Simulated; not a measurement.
# Gate voltage at the highest density: 1T-ZrSe2 monolayer

A layer charged from two gates alike needs a voltage that grows with the carrier density; the slope is e over the total capacitance.

Set-up. Plane waves with PAW datasets (the program's set soft_2), PBE-D3(BJ); isolated slab, charged sheets 5 Å from the outer atoms behind model barriers, atoms held, Fermi-Dirac smearing of 0.02585 eV. The voltage is that of the gates (their mean) against the layer's Fermi level, from the uncharged case, which has a gap of 0.38 eV.

```tsv
run	added electrons (10¹³ per cm²)	gate voltage (V)
run 1	1.00	0.55
run 2	3.00	1.31
run 3	6.00	2.41
run 4	10.00	?
```

**Question.** What value belongs in the row marked “?”, and how far can the other rows tell?

A least-squares line through the 3 rows shown has slope 0.3716 and intercept 0.1847; no row lies more than 0.01 V off it. The capacitance is 1.602/0.3716 = 4.31 µF/cm², against 3.54 µF/cm² for plates 5 Å apart in vacuum on both sides; it is the larger, as where the added charge has its centre outside the outer atoms (not examined here). The intercept is mostly the shift of the Fermi level from inside the gap to the band edge. At 10.00 it gives 0.3716 × 10.00 + 0.1847 = 3.90 V, beyond the rows fitted. Rounding and scatter of the rows alone allow about ±0.028 V there.

The run itself gives 3.86 V: a miss of −0.04 V, or 1.0 % of the value. The capacitance rises a little towards the highest density.

Caveats: The gates are model sheets, not atoms, and low densities sample few k-points.

Measured cost of this study's runs, whether or not they are used above (PBE-D3(BJ), ZrSe2, 3 atoms, cutoff 420 eV), all on 4 threads of Arm Neoverse V2, shared host:

| run | charge | k-mesh | wall time |
| --- | --- | --- | --- |
| cell relaxation | 0 | 12×12×1 | 19 s |
| SCF, bands and DOS | 0 | 42×42×1 | 65 s |
| SCF and bands | -0.012208 | 42×42×1 | 70 s |
| SCF and bands | -0.036626 | 42×42×1 | 71 s |
| SCF and bands | -0.073252 | 42×42×1 | 65 s |
| SCF and bands | -0.122086 | 42×42×1 | 71 s |
| SCF and bands | +0.012208 | 42×42×1 | 73 s |
| SCF and bands | +0.036626 | 42×42×1 | 71 s |
| SCF, bands and DOS | +0.073252 | 42×42×1 | 74 s |
| SCF, bands and DOS | +0.122086 | 42×42×1 | 75 s |

[Logs are printed without paths, hosts, clocks, repeated set-up lines and the standing remarks that a program may print on its own settings, such as how far it seeks lower states.]
